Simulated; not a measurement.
## The 2H-WSSe monolayer under a gate

Wanted: Fermi level and gate voltage of the 2H-WSSe monolayer as it is charged.

Method: plane-wave DFT, PBE-D3(BJ), built-in PAW.

**1. Set-up**

The cell holds 3 atoms: 1 Se, 1 W and 1 S. Its edges and angles: a = 3.250 Å, b = 3.250 Å, c = 38.205 Å, α = 90.0°, β = 90.0°, γ = 120.0°. Vacuum lies along c.

Structure file:

```cif
data_structure
_symmetry_space_group_name_H-M 'P 1'
_symmetry_Int_Tables_number 1
_cell_length_a 3.2500
_cell_length_b 3.2500
_cell_length_c 38.2048
_cell_angle_alpha 90.000
_cell_angle_beta 90.000
_cell_angle_gamma 120.000
_cell_volume 349.47
loop_
_atom_site_label
_atom_site_type_symbol
_atom_site_fract_x
_atom_site_fract_y
_atom_site_fract_z
_atom_site_occupancy
Se1 Se 0.33333 0.66667 0.45282 1
W2 W 0.00000 0.00000 0.50284 1
S3 S 0.33333 0.66667 0.54718 1
```

**2. Relaxation**

The starting cell is a guess, so the in-plane lattice and the atoms are relaxed first, with the slab cut off from its images along the normal.

File input.yaml:

```yaml
crystal:
  lattice:
    - [3.25, 0.0, 0.0]
    - [-1.625, 2.8145825623, 0.0]
    - [0.0, 0.0, 38.2048128075]
  atoms:
    - { symbol: Se, position: [0.3333333333, 0.6666666667, 0.4528225302] }
    - { symbol: W, position: [0.0, 0.0, 0.5028350755] }
    - { symbol: S, position: [0.3333333333, 0.6666666667, 0.5471774698] }
  periodic: [true, true, false]
kpoints:
  mp_grid: { grid: [12, 12, 1] }
hamiltonian:
  xc: pbe
  dispersion: d3bj
scf:
  occupations: { method: fermi_dirac, width: 0.05 }
  convergence: { dr2_threshold: 1.0e-09 }
relax:
  f_tol: 0.004
  max_steps: 90
  cell: {}
output:
  write_potential: true
  write_density: true
  volumetric_format: npy
```

Run with:

```bash
> dft run input.yaml --threads 4 --pin off --max-ram 8192MiB --backend cpu --events-out ev --progress --plain --runs-dir out
```

Numbers of over 12 decimals in the logs are rounded to 6 here.

The program printed:

```text
Warning: relax.cell: scf.convergence.dr2_threshold = 1e-9 eV is looser than the 1.62082495149e-10 eV advised for a relaxation that steers and ends on the stress (1e-10 eV for each atom of the cell: 3, times the square of relax.cell.stress_2d_tol = 0.05 N/m over 13.6 Å (the atoms' height at the walk's start and 5 Å past either face), 3.675e-2 GPa, over a crystal's default 0.05). What an SCF threshold leaves in a stress goes as its square root, and in the free energy as the threshold itself, and one threshold admits the most on a small cell: [figures from the program's tests cut] Set scf.convergence.dr2_threshold to 1.62082495149e-10 eV or tighter. [rest of the remark cut]
Engine: dft, aarch64-unknown-linux-gnu
Pseudopotentials: kind: paw
Pseudopotential: Se, paw, valence charge 16, recommended cutoff 420 eV (normal), Se.paw
Pseudopotential: W, paw, valence charge 14, recommended cutoff 420 eV (normal), W.paw
Pseudopotential: S, paw, valence charge 6, recommended cutoff 420 eV (normal), S.paw
Functional definition: PBE
  parameter kappa = 0.804
  parameter beta = 0.066725
  exchange = pbe_x(kappa = kappa, mu = beta*pi^2/3)
  correlation = pbe_c(beta = beta)
Crystal: 3 atoms, lattice volume = 349.474 Å³
Basis set: ecut = 420 eV, 6943 PW (Γ), exchange–correlation on 48×48×512 points (8 copies of the dense FFT grid, shifted against one another)
Bands: 22, of which v1, the nominal top of the filled ones, is band 18 counted from 1 (17 counted from 0)
Symmetry: 6 space group operations
Space group: P3m1 (ITA 156), of the structure as read, at distance tolerance 7.0e-5 Å
k-points: 19 of 144 (time reversal used)
Non-local potential: Se, projectors of the file, l = 0: 2, l = 1: 2, l = 2: 3, l = 3: 1
Non-local potential: W, projectors of the file, l = 0: 3, l = 1: 2, l = 2: 2, l = 3: 1
Non-local potential: S, projectors of the file, l = 0: 2, l = 1: 2, l = 2: 2
PAW form: soft (Blöchl's): semilocal exchange-correlation on the pseudo side does not see the compensation charge
PAW one-centre angular grid: Se, 590 points (default); XC on 64 Gauss nodes
PAW one-centre angular grid: W, 590 points (default); XC on 64 Gauss nodes
PAW one-centre angular grid: S, 110 points (default); XC on 64 Gauss nodes
Initial density: superposition of atomic densities (neutral atoms: chi_scale 0, normalization atom), corrected by the library's trained network
Initial wavefunctions: pseudopotential atomic-orbital guess
Functional: x = pbe(κ = 0.804, μ = 0.219515), c = pbe(β = 0.066725)
SCF iter   1: F=—  HF=-16758.460565 eV  |F-HF|=—  |Δ(HF+E_count)|=         —  Δρ=2.86e-3  dr2=2.27e-1  ethr=1.77e-3  ⟨swp⟩=13.6  Hψ=3214  notcnv=0
preconditioner: auto → Resta (q_TF=auto, 1.868 Å⁻¹)  ε∞=2.2  [insulator: Δε(μ)=1.224 eV  Ē_g=7.748 eV  σ=0.050 eV  W_gap=1.00  n_scr=22 (ndim 8)  ℏωp=8.4 eV  f_vac=0.803  D(μ)=0.00/eV (n_scr^D=0)  ε∞_Penn≈2.2  vacuum switching on, ρ_ref=4.4e-3 e/Å³]
SCF iter   2: F=—  HF=-16758.545268 eV  |F-HF|=—  |Δ(HF+E_count)|=   8.47e-2  Δρ=5.53e-3  dr2=1.33e0  ethr=6.31e-4  ⟨swp⟩=4.2  Hψ=894  notcnv=0  recentre
SCF iter   3: F=—  HF=-16758.449412 eV  |F-HF|=—  |Δ(HF+E_count)|=   9.59e-2  Δρ=1.41e-3  dr2=7.94e-3  ethr=6.31e-4  ⟨swp⟩=3.4  Hψ=723  notcnv=0
SCF iter   4: F=—  HF=-16758.454132 eV  |F-HF|=—  |Δ(HF+E_count)|=   4.72e-3  Δρ=5.98e-4  dr2=3.59e-3  ethr=2.21e-5  ⟨swp⟩=3.9  Hψ=1190  notcnv=0
SCF iter   5: F=—  HF=-16758.453597 eV  |F-HF|=—  |Δ(HF+E_count)|=   5.35e-4  Δρ=2.28e-4  dr2=7.07e-4  ethr=9.98e-6  ⟨swp⟩=2.3  Hψ=536  notcnv=0
SCF iter   6: F=—  HF=-16758.453499 eV  |F-HF|=—  |Δ(HF+E_count)|=   9.78e-5  Δρ=1.67e-4  dr2=1.78e-4  ethr=1.96e-6  ⟨swp⟩=3.3  Hψ=791  notcnv=0
SCF iter   7: F=—  HF=-16758.453464 eV  |F-HF|=—  |Δ(HF+E_count)|=   3.56e-5  Δρ=2.07e-5  dr2=4.35e-6  ethr=4.94e-7  ⟨swp⟩=3.4  Hψ=881  notcnv=0
SCF iter   8: F=—  HF=-16758.453455 eV  |F-HF|=—  |Δ(HF+E_count)|=   8.75e-6  Δρ=4.77e-6  dr2=1.09e-7  ethr=1.21e-8  ⟨swp⟩=3.4  Hψ=751  notcnv=0
SCF iter   9: F=—  HF=-16758.453455 eV  |F-HF|=—  |Δ(HF+E_count)|=   3.18e-7  Δρ=1.09e-6  dr2=9.09e-9  ethr=3.03e-10  ⟨swp⟩=3.7  Hψ=987  notcnv=0
SCF iter  10: F=—  HF=-16758.453455 eV  |F-HF|=—  |Δ(HF+E_count)|=   1.10e-8  Δρ=4.58e-7  dr2=1.58e-9  ethr=2.53e-11  ⟨swp⟩=3.2  Hψ=912  notcnv=0
SCF iter  11: F=-16758.453455 eV  HF=-16758.453455 eV  |F-HF|=6.80e-10  |Δ(HF+E_count)|=   4.79e-9  Δρ=1.70e-7  dr2=5.66e-10  ethr=2.78e-12  ⟨swp⟩=12.9  Hψ=3237  notcnv=0
SCF 1 converged in 11 iterations: F = -16758.453455 eV  dr2 = 5.66e-10
  greatest PAW one-centre occupation: 1.000 electrons in one spin orbital (limit 2), on the Se atom at site 0 (counted from 0), in its partial waves of l = 2
relax step   1: F+E_penalty+E_count = -16758.45345527 eV  Δ(F+E_penalty+E_count) = +0.000e0 eV  max|allowed force component| = 2.695e0 eV/Å  Δτ_max = 0.0000 Å  P = -6.500 N/m  Ω = 349.474 Å³  fix = [c, alpha, beta]  reactions: c +0.000 N/m  (11 SCF iters, accepted)
Crystal: 3 atoms, lattice volume = 346.527 Å³
Basis set: ecut = 420 eV, 6907 PW (Γ), exchange–correlation on 48×48×512 points (8 copies of the dense FFT grid, shifted against one another)
Initial density: handed on by an earlier stage of this run
Initial wavefunctions: those handed on with the density
iter 1 solved again at ethr=6.67e-4 eV; its pass at ethr=3.10e-3 eV (dr2=2.40e-1 eV) is discarded
SCF iter   1: F=—  HF=-16759.009493 eV  |F-HF|=—  |Δ(HF+E_count)|=         —  Δρ=6.24e-3  dr2=2.46e-1  ethr=6.67e-4  ⟨swp⟩=2.1  Hψ=3534  notcnv=0
preconditioner: auto → Resta (q_TF=auto, 1.871 Å⁻¹)  ε∞=2.0  [insulator: Δε(μ)=1.637 eV  Ē_g=8.420 eV  σ=0.050 eV  W_gap=1.00  n_scr=22 (ndim 8)  ℏωp=8.5 eV  f_vac=0.814  D(μ)=0.00/eV (n_scr^D=0)  ε∞_Penn≈2.0  vacuum switching on, ρ_ref=5.1e-3 e/Å³]
SCF iter   2: F=—  HF=-16758.998415 eV  |F-HF|=—  |Δ(HF+E_count)|=   1.11e-2  Δρ=4.43e-3  dr2=2.13e-1  ethr=6.67e-4  ⟨swp⟩=3.9  Hψ=898  notcnv=0
SCF iter   3: F=—  HF=-16758.966449 eV  |F-HF|=—  |Δ(HF+E_count)|=   3.20e-2  Δρ=1.96e-3  dr2=1.25e-2  ethr=5.92e-4  ⟨swp⟩=2.4  Hψ=739  notcnv=0
SCF iter   4: F=—  HF=-16758.969822 eV  |F-HF|=—  |Δ(HF+E_count)|=   3.37e-3  Δρ=1.17e-3  dr2=4.19e-2  ethr=3.47e-5  ⟨swp⟩=3.6  Hψ=997  notcnv=0
SCF iter   5: F=—  HF=-16758.965958 eV  |F-HF|=—  |Δ(HF+E_count)|=   3.86e-3  Δρ=3.66e-4  dr2=8.08e-4  ethr=3.47e-5  ⟨swp⟩=2.8  Hψ=662  notcnv=0
SCF iter   6: F=—  HF=-16758.965892 eV  |F-HF|=—  |Δ(HF+E_count)|=   6.59e-5  Δρ=1.30e-4  dr2=1.09e-4  ethr=2.25e-6  ⟨swp⟩=3.7  Hψ=952  notcnv=0
SCF iter   7: F=—  HF=-16758.965872 eV  |F-HF|=—  |Δ(HF+E_count)|=   1.95e-5  Δρ=3.93e-5  dr2=1.22e-5  ethr=3.03e-7  ⟨swp⟩=3.3  Hψ=897  notcnv=0
SCF iter   8: F=—  HF=-16758.965883 eV  |F-HF|=—  |Δ(HF+E_count)|=   1.02e-5  Δρ=1.14e-5  dr2=8.56e-7  ethr=3.39e-8  ⟨swp⟩=2.3  Hψ=614  notcnv=0
SCF iter   9: F=—  HF=-16758.965881 eV  |F-HF|=—  |Δ(HF+E_count)|=   1.28e-6  Δρ=1.73e-6  dr2=1.44e-8  ethr=2.38e-9  ⟨swp⟩=3.7  Hψ=951  notcnv=0
SCF iter  10: F=—  HF=-16758.965881 eV  |F-HF|=—  |Δ(HF+E_count)|=   2.94e-8  Δρ=8.26e-7  dr2=3.63e-9  ethr=4.01e-11  ⟨swp⟩=4.6  Hψ=1136  notcnv=0
SCF iter  11: F=-16758.965881 eV  HF=-16758.965881 eV  |F-HF|=1.96e-10  |Δ(HF+E_count)|=   1.86e-9  Δρ=1.96e-7  dr2=1.81e-10  ethr=2.78e-12  ⟨swp⟩=13.1  Hψ=3334  notcnv=0
SCF 2 converged in 11 iterations: F = -16758.965881 eV  dr2 = 1.81e-10
relax step   2: F+E_penalty+E_count = -16758.96588139 eV  Δ(F+E_penalty+E_count) = -5.124e-1 eV  max|allowed force component| = 8.750e-1 eV/Å  Δτ_max = 0.1967 Å  P = -0.602 N/m  Ω = 346.527 Å³  energy of the carried Pulay correction = +7.241e-5 eV  fix = [c, alpha, beta]  reactions: c -0.000 N/m  (11 SCF iters, accepted)
Crystal: 3 atoms, lattice volume = 343.611 Å³
Basis set: ecut = 420 eV, 6811 PW (Γ), exchange–correlation on 48×48×512 points (8 copies of the dense FFT grid, shifted against one another)
iter 1 solved again at ethr=8.48e-6 eV; its pass at ethr=3.10e-3 eV (dr2=3.05e-3 eV) is discarded
SCF iter   1: F=—  HF=-16758.980888 eV  |F-HF|=—  |Δ(HF+E_count)|=         —  Δρ=6.94e-4  dr2=3.16e-3  ethr=8.48e-6  ⟨swp⟩=3.6  Hψ=3788  notcnv=0
preconditioner: auto → Resta (q_TF=auto, 1.873 Å⁻¹)  ε∞=2.0  [insulator: Δε(μ)=1.794 eV  Ē_g=8.518 eV  σ=0.050 eV  W_gap=1.00  n_scr=22 (ndim 8)  ℏωp=8.5 eV  f_vac=0.811  D(μ)=0.00/eV (n_scr^D=0)  ε∞_Penn≈2.0  vacuum switching on, ρ_ref=5.3e-3 e/Å³]
SCF iter   2: F=—  HF=-16758.981200 eV  |F-HF|=—  |Δ(HF+E_count)|=   3.12e-4  Δρ=5.24e-4  dr2=8.63e-3  ethr=8.48e-6  ⟨swp⟩=2.9  Hψ=751  notcnv=0  recentre
SCF iter   3: F=—  HF=-16758.980566 eV  |F-HF|=—  |Δ(HF+E_count)|=   6.34e-4  Δρ=4.18e-4  dr2=1.06e-3  ethr=8.48e-6  ⟨swp⟩=2.7  Hψ=624  notcnv=0
SCF iter   4: F=—  HF=-16758.980450 eV  |F-HF|=—  |Δ(HF+E_count)|=   1.16e-4  Δρ=1.06e-4  dr2=2.74e-5  ethr=2.96e-6  ⟨swp⟩=2.7  Hψ=608  notcnv=0
SCF iter   5: F=—  HF=-16758.980462 eV  |F-HF|=—  |Δ(HF+E_count)|=   1.16e-5  Δρ=4.11e-5  dr2=1.19e-5  ethr=7.61e-8  ⟨swp⟩=3.5  Hψ=1000  notcnv=0
SCF iter   6: F=—  HF=-16758.980460 eV  |F-HF|=—  |Δ(HF+E_count)|=   1.35e-6  Δρ=1.80e-5  dr2=8.78e-7  ethr=3.32e-8  ⟨swp⟩=2.8  Hψ=628  notcnv=0
SCF iter   7: F=—  HF=-16758.980457 eV  |F-HF|=—  |Δ(HF+E_count)|=   3.09e-6  Δρ=5.23e-6  dr2=9.90e-8  ethr=2.44e-9  ⟨swp⟩=4.1  Hψ=1081  notcnv=0
SCF iter   8: F=—  HF=-16758.980457 eV  |F-HF|=—  |Δ(HF+E_count)|=   3.28e-8  Δρ=1.67e-6  dr2=8.73e-9  ethr=2.75e-10  ⟨swp⟩=2.9  Hψ=821  notcnv=0
SCF iter   9: F=-16758.980457 eV  HF=-16758.980457 eV  |F-HF|=3.76e-9  |Δ(HF+E_count)|=   1.93e-8  Δρ=5.15e-7  dr2=8.18e-10  ethr=2.78e-12  ⟨swp⟩=12.1  Hψ=3938  notcnv=0
SCF 3 converged in 9 iterations: F = -16758.980457 eV  dr2 = 8.18e-10
relax step   3: F+E_penalty+E_count = -16758.98045745 eV  Δ(F+E_penalty+E_count) = -1.458e-2 eV  max|allowed force component| = 6.412e-2 eV/Å  Δτ_max = 0.0205 Å  P = -0.175 N/m  Ω = 343.611 Å³  energy of the carried Pulay correction = +1.446e-4 eV  fix = [c, alpha, beta]  reactions: c -0.000 N/m  (9 SCF iters, accepted)
[...]
relax step   4: F+E_penalty+E_count = -16758.98062913 eV  Δ(F+E_penalty+E_count) = -1.717e-4 eV  max|allowed force component| = 1.327e-2 eV/Å  Δτ_max = 0.0030 Å  P = +0.050 N/m  Ω = 343.225 Å³  energy of the carried Pulay correction = +1.542e-4 eV  fix = [c, alpha, beta]  reactions: c +0.000 N/m  (8 SCF iters, accepted)
[...]
relax step   5: F+E_penalty+E_count = -16758.98063576 eV  Δ(F+E_penalty+E_count) = -6.629e-6 eV  max|allowed force component| = 1.066e-3 eV/Å  Δτ_max = 0.0005 Å  P = +0.000 N/m  Ω = 343.325 Å³  energy of the carried Pulay correction = +1.517e-4 eV  fix = [c, alpha, beta]  reactions: c +0.000 N/m  (6 SCF iters, accepted)
Initial wavefunctions: pseudopotential atomic-orbital guess (no wavefunctions were taken with the density)
iter 1 solved again at ethr=1.05e-7 eV; its pass at ethr=3.10e-3 eV (dr2=3.78e-5 eV) is discarded
SCF iter   1: F=—  HF=-16758.980461 eV  |F-HF|=—  |Δ(HF+E_count)|=         —  Δρ=1.18e-5  dr2=7.00e-8  ethr=1.05e-7  ⟨swp⟩=7.1  Hψ=5605  notcnv=0
SCF iter   2: F=—  HF=-16758.980459 eV  |F-HF|=—  |Δ(HF+E_count)|=   1.65e-6  Δρ=6.00e-6  dr2=1.73e-8  ethr=1.94e-10  ⟨swp⟩=4.5  Hψ=1174  notcnv=0
SCF iter   3: F=—  HF=-16758.980459 eV  |F-HF|=—  |Δ(HF+E_count)|=   1.14e-8  Δρ=8.21e-7  dr2=3.11e-9  ethr=4.80e-11  ⟨swp⟩=2.6  Hψ=805  notcnv=0
SCF iter   4: F=—  HF=-16758.980459 eV  |F-HF|=—  |Δ(HF+E_count)|=  9.24e-10  Δρ=5.51e-7  dr2=1.09e-8  ethr=2.78e-12  ⟨swp⟩=18.7  Hψ=3902  notcnv=0  recentre
SCF iter   5: F=-16758.980459 eV  HF=-16758.980459 eV  |F-HF|=3.67e-10  |Δ(HF+E_count)|=  8.04e-10  Δρ=2.90e-7  dr2=3.07e-10  ethr=2.78e-12  ⟨swp⟩=10.2  Hψ=3025  notcnv=0
SCF 6 converged in 5 iterations: F = -16758.980459 eV  dr2 = 3.07e-10
relax step   6: F+E_penalty+E_count = -16758.98045890 eV  Δ(F+E_penalty+E_count) = +1.769e-4 eV  max|allowed force component| = 9.835e-4 eV/Å  Δτ_max = 0.0000 Å  P = +0.003 N/m  Ω = 343.325 Å³  fix = [c, alpha, beta]  reactions: c +0.000 N/m  stress off target by 2.88e-3 N/m on what of the cell is left free  SCF on the basis re-selected at this cell (its energy is not comparable with the rows above)  (5 SCF iters)
basis re-selected at this cell: Δ(F+E_penalty+E_count) = +1.769e-4 eV, ΔP = +0.003 N/m vs the last step (what re-selecting the basis moved, of the pressure what is left beyond the Pulay correction that the steps carried, after the strain that the cell walked since its last selection, with what the two solves' SCF thresholds leave and, on support functions, any second-order correction that the steps lacked; it is no m [...]
SCF converged after 5 iterations
Free energy (F): -16758.980459 eV
Harris-Foulkes:  -16758.980459 eV  (|F-HF|=3.67e-10)
Internal energy: -16758.980459 eV  (E = F + TS)
E sigma→0 (E₀):  -16758.980459 eV
Fermi energy:    -4.528077 eV
--- Per-component energies (eV) ---
  E_band       = -1141.771987
  E_kinetic    = 677.654150
  E_local      = -108326.646665  (includes V_loc(G=0)·N_el)
  E_nonlocal   = -566.421897
  E_hartree    = 53705.344906
  E_xc         = -469.180057
  E_vxc        = -425.657630  (∫ρ·V_xc dr)
  E_paw        = -11074.258055  (= ΣΔE_a)
  E_vpaw       = 88.611217  (= ΣTr[D̂ρ^β])
  E_aug_tail   = -0.000667  (compensation charges beyond the density's cutoff)
  E_ewald      = 49295.499142
  E_disp       = -0.971315  (pairwise vdW)
  E_smearing   = -0.000000  (= −TS)
  E_closure    = -0.000000  (closes the sum)
  Σ components = -16758.980459   (vs F -16758.980459, Δ=0.00e0)
--- Forces (eV/Å), atoms counted from 1 ---
  atom   1  Se     0.00000000    -0.00000000     0.00067340
  atom   2  W     -0.00000000     0.00000000     0.00030780
  atom   3  S      0.00000000    -0.00000000    -0.00098467
  max |Σ_I F_I| component: 3.47e-6 eV/Å
--- 2D stress c σ (N/m, compression-positive) ---
        0.002875       0.000000      -0.000000
        0.000000       0.002875      -0.000000
       -0.000000      -0.000000       0.000000
  P = ½ c Tr σ = 0.0029 N/m
--- Band table (eV; the first three rows and the last of 19) ---
  k-point 0: bands = [... 14 lower, -7.7013, -6.6055, -6.6055, -5.5453, -2.4177, -2.4177, -2.1755, -2.1755]
  k-point 1: bands = [... 14 lower, -7.8369, -6.7594, -6.6423, -5.5796, -2.6238, -2.5325, -2.3712, -2.1503]
  k-point 2: bands = [... 14 lower, -7.8160, -7.0252, -6.8237, -5.7933, -3.2030, -2.6181, -2.5820, -1.7357]
  k-point 18: bands = [... 14 lower, -9.1916, -8.6925, -7.7692, -5.3932, -3.5801, -2.3291, -1.5778, -0.0597]
  the weakly bound empty levels are not read free of the cell's end (no_gap_told)
--- Relaxed structure (5 steps of the walk, 5 accepted, 1 SCFs on fresh bases) ---
  F+E_penalty+E_count = -16758.98045890 eV   max|allowed force component| = 9.835e-4 eV/Å   (the final SCF, on the basis selected at the relaxed cell)
  cell:  # Å, volume = 343.3253 Å³
    - [3.221281, 0.0, 0]
    - [-1.610640, 2.789711, 0]
    - [0, 0, 38.2048128075]
  atoms:
    - { symbol: Se, position: [0.333333, 0.666667, 0.457500] }
    - { symbol: W, position: [0, -3.700743415524894e-17, 0.502477] }
    - { symbol: S, position: [0.333333, 0.666667, 0.542858] }
```

Wall time 20 s (4 threads of Arm Neoverse V2, shared host); peak memory 0.67 GiB; 76 s of CPU time.

The steps of the relaxation:

```tsv
step	energy less that of the first step (eV)	largest force component (eV/Å)	volume (Å³)
1	0.0000	2.6948	349.47
2	-0.5124	0.8750	346.53
3	-0.5270	0.0641	343.61
4	-0.5272	0.0133	343.22
5	-0.5272	0.0011	343.33
6*	-0.5270	0.0010	343.33
```

Relaxation steps marked * repeat the geometry before them on a plane-wave basis chosen anew for their cell, so energy and pressure can jump there.

Forces are held to the 6 operations that the run works with; a distortion that breaks them can't arise in this run.

```tsv
cell as run	before	after	change
a (Å)	3.250	3.221	-0.9 %
b (Å)	3.250	3.221	-0.9 %
```

The atoms that moved most (Å, along periodic axes as changes of fractional coordinates times the final cell, across vacuum about the mean position):

```tsv
atom	dx	dy	dz	length
Se1	0.000	0.000	0.179	0.179
S3	0.000	0.000	-0.165	0.165
W2	0.000	0.000	-0.014	0.014
```

The relaxed structure:

```xyz
3
Lattice="3.2213 0.0000 0.0000 -1.6106 2.7897 0.0000 0.0000 0.0000 38.2048" Properties=species:S:1:pos:R:3
Se    0.0000    1.8598   17.4787
W     0.0000    0.0000   19.1970
S     0.0000    1.8598   20.7398
```

The lattice constant a goes from 3.250 to 3.221 Å.

(Continued in part 2 of 3.)

[Logs are printed without paths, hosts, clocks, repeated set-up lines and the standing remarks that a program may print on its own settings, such as how far it seeks lower states.]

[Hosts, paths, dates, database ids (printed as entryN), source tags and the programs' standing remarks are cut or masked in the printed files.]

[Maps of the electrostatic potential energy from the program leave out the sawtooth potential of an applied field or a dipole correction, so their vacuum need not be flat; planar profiles and work functions include it.]
